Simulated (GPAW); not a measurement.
# 1T-TaSSe monolayer in an electric field, part 2 of 2

How does 1T-TaSSe monolayer screen a perpendicular field?

GPAW 26.7.0; GPAW, PAW setups; layer in a repeated cell with vacuum, relaxation of atoms and in-plane cell (the session's first sound run).

So far. Step 9 (In a field): The dipole is now 0.0377 e Å, against -0.021 in the run without a field.

### Step 10. In a field

Level of this step: GPAW, PAW setups; slab in vacuum (GPAW).

run.py reads:

```python
import json
import numpy as np
from ase import Atoms
from gpaw import GPAW, PW
from gpaw.external import ConstantElectricField

slab = Atoms(
    ['Se', 'Ta', 'S'],
    positions=[
        [1.72066, 0.99342, 8.00000],
        [0.00000, -0.00000, 9.69884],
        [0.00000, 1.98684, 11.18643]],
    cell=[[3.44131, 0.0, 0.0], [-1.72066, 2.98027, 0.0], [0.0, 0.0, 19.1864]],
    pbc=[True, True, False])

slab.calc = GPAW(mode=PW(400), xc='PBE', kpts={'size': (9, 9, 1), 'gamma': True},
                 occupations={'name': 'fermi-dirac', 'width': 0.05}, nbands='160%',
                 convergence={'density': 1e-05}, maxiter=200,
                 poissonsolver={'dipolelayer': 'xy'},
                 external=ConstantElectricField(0.3, [0, 0, 1]),
                 symmetry={'tolerance': 1e-3}, txt='slab.txt')
result = {}
energy = slab.get_potential_energy()
fermi = slab.calc.get_fermi_level()
v = slab.calc.get_electrostatic_potential().mean((0, 1)) - fermi
n = slab.calc.get_pseudo_density().mean((0, 1))
L = slab.cell[2, 2]
z = np.arange(len(v)) * L / len(v)
low, high = slab.positions[:, 2].min(), slab.positions[:, 2].max()
below, above = np.interp([low - 5.8, high + 5.8], z, v)
slopes = [np.interp(x, z, np.gradient(v, z)) for x in (low - 5.8, high + 5.8)]
eps = np.array([[slab.calc.get_eigenvalues(k, s) for k in range(len(slab.calc.get_ibz_k_points()))]
                for s in range(slab.calc.get_number_of_spins())]) - fermi
top, bottom = eps[eps < 0].max(), eps[eps > 0].min()
dipole = slab.get_dipole_moment()[2]
print(f'energy {energy:.4f} eV, Fermi level {fermi:.4f} eV, dipole {dipole:.5f} e A')
print(f'potential 5.8 A off the faces, from the Fermi level: lower {below:.4f} eV, upper {above:.4f} eV')
print(f'slope of the potential there: lower {slopes[0]:.5f}, upper {slopes[1]:.5f} eV/A')
print(f'nearest levels on the mesh: {top:.4f} and {bottom:.4f} eV')
print('magnetic moment', round(slab.get_magnetic_moment(), 3))
result.update(energy=energy, fermi=fermi, dipole=dipole, below=below, above=above, slopes=slopes, edges=[top, bottom],
              z=z.tolist(), v=v.tolist(), n=n.tolist(), positions=slab.positions.tolist(),
              forces=slab.get_forces(apply_constraint=False).tolist(), moments=slab.get_magnetic_moments().tolist())
json.dump(result, open('result.json', 'w'))
```

Launch:

```sh
$ OMP_NUM_THREADS=1 OPENBLAS_NUM_THREADS=1 python run.py
```

What it wrote:

```text
energy -20.1661 eV, Fermi level -0.9172 eV, dipole 0.06733 e A
potential 5.8 A off the faces, from the Fermi level: lower 5.5427 eV, upper 4.3547 eV
slope of the potential there: lower -0.00002, upper 0.00002 eV/A
nearest levels on the mesh: -0.1573 and 0.0225 eV
magnetic moment 0.0
```

Wall time 62 s (1 thread of Arm Neoverse V1, shared host); peak memory 0.27 GiB.

The electrostatic potential energy of an electron (without an applied field's), less the Fermi level, planar mean by z:

z (Å), electrostatic potential energy of an electron (without an applied field's), less the Fermi level, planar mean (eV) and a bar from the least value:
```
      0.0        4.9 #############################
      0.5        5.5 ##############################
      1.0        5.5 ##############################
      1.5        5.5 ##############################
      2.0        5.5 ##############################
      2.5        5.5 ##############################
      3.0        5.5 ##############################
      3.5        5.5 ##############################
      4.0        5.5 ##############################
      4.5        5.5 ##############################
      5.0        5.5 ##############################
      5.5        5.5 ##############################
      6.0        5.4 ##############################
      6.5        5.0 #############################
      7.0        3.0 ###########################
      7.5       -5.0 #################
      8.0      -18.3 
      8.5       -7.6 #############
      9.0       -6.9 ##############
      9.5      -18.0 
     10.0      -16.1 ###
     10.5       -7.4 ##############
     11.0      -14.3 #####
     11.5       -9.2 ###########
     12.0        1.1 ########################
     12.5        3.7 ############################
     13.0        4.2 ############################
     13.5        4.3 ############################
     14.0        4.4 ############################
     14.5        4.4 #############################
     15.0        4.4 #############################
     15.5        4.4 #############################
     16.0        4.4 #############################
     16.5        4.4 #############################
     17.0        4.4 #############################
     17.5        4.4 #############################
     18.0        4.4 #############################
     18.5        4.4 #############################
     19.0        4.6 #############################
```

The dipole is now 0.0673 e Å, against -0.021 in the run without a field.

### Step 11. The series

The members are put on one axis.

This step: induced dipole against applied field (GPAW 26.7.0).

Table of dipole along the normal by field:

```csv
field (V/Å),dipole along the normal (e·Å)
-0.200,-0.0805
-0.100,-0.0510
-0.050,-0.0362
0.000,-0.0214
0.050,-0.00665
0.100,0.00813
0.200,0.0377
0.300,0.0673
```

### Step 12. A changed run

One more run, with changed settings.

This step: GPAW, PAW setups; slab in vacuum (GPAW 26.7.0).

Changes to run.py since step 10:

```diff
@@ -3,4 +3,3 @@
 from ase import Atoms
-from gpaw import GPAW, PW
-from gpaw.external import ConstantElectricField
+from gpaw import GPAW
 
@@ -15,7 +14,6 @@
 
-slab.calc = GPAW(mode=PW(400), xc='PBE', kpts={'size': (9, 9, 1), 'gamma': True},
+slab.calc = GPAW(mode='fd', h=0.4, xc='PBE', kpts={'size': (9, 9, 1), 'gamma': True},
                  occupations={'name': 'fermi-dirac', 'width': 0.05}, nbands='160%',
-                 convergence={'density': 1e-05}, maxiter=200,
+                 convergence={'density': 1e-05}, maxiter=100,
                  poissonsolver={'dipolelayer': 'xy'},
-                 external=ConstantElectricField(0.3, [0, 0, 1]),
                  symmetry={'tolerance': 1e-3}, txt='slab.txt')
```

What it wrote:

```text
energy -16.2214 eV, Fermi level -4.9740 eV, dipole -0.02282 e A
potential 5.8 A off the faces, from the Fermi level: lower 4.7728 eV, upper 5.1752 eV
slope of the potential there: lower -0.00001, upper 0.00000 eV/A
nearest levels on the mesh: -0.1485 and 0.0177 eV
magnetic moment 0.0
```

Wall time 8.7 s (1 thread); peak memory 0.16 GiB.

The run finished. A setting was moved off its sound value on purpose, so it serves as a test and not as the result.

The fault put into the input: a grid far too coarse (mode = "fd" and h = 0.4).

The two runs compared:

```csv
quantity,this run,sound run,difference
dipole along the normal (e·Å),-0.022822,-0.021362,-0.00146
upper work function (eV),5.1752,5.1107,0.0645
lower work function (eV),4.7728,4.7327,0.0401
```

The two runs differ clearly in the dipole along the normal: -0.0228 e·Å against -0.0214 e·Å.

### Step 13. What came out

```
work function, upper and lower face            : 5.111 and 4.733 eV
dipole along the normal                        : -0.0214 e Å
induced dipole per field                       : 0.296 e Å per V/Å
out-of-plane polarisability per area, α/(ε0 A) : 5.22 Å
```

The field induces 0.296 e Å per V/Å, a polarisable thickness α/(ε0 A) of 5.22 Å beside 3.19 Å between the outermost nuclei. A perfect conductor would give the distance between its two image planes; a dielectric of thickness t gives t(1 - 1/ε). The two faces differ by 0.38 eV, the step that the slab's dipole makes (e p/(ε0 A) gives 0.38 eV), so the dipole layer is needed. The induced dipole is linear in the field over this range. The relaxation of atoms and cell ran in a fully periodic cell without the dipole layer, so the atoms of this polar layer felt a small spurious field. The cell holds an odd number of electrons, so without spin polarisation it must come out metallic and without a moment, whatever its true state. The layer's cell and atoms come from the relaxation; spin-orbit coupling and temperature are left out.

[Logs are printed without paths, hosts, clocks, repeated set-up lines and the standing remarks that a program may print on its own settings, such as how far it seeks lower states.]

[Hosts, paths, dates, database ids (printed as entryN), source tags and the programs' standing remarks are cut or masked in the printed files.]
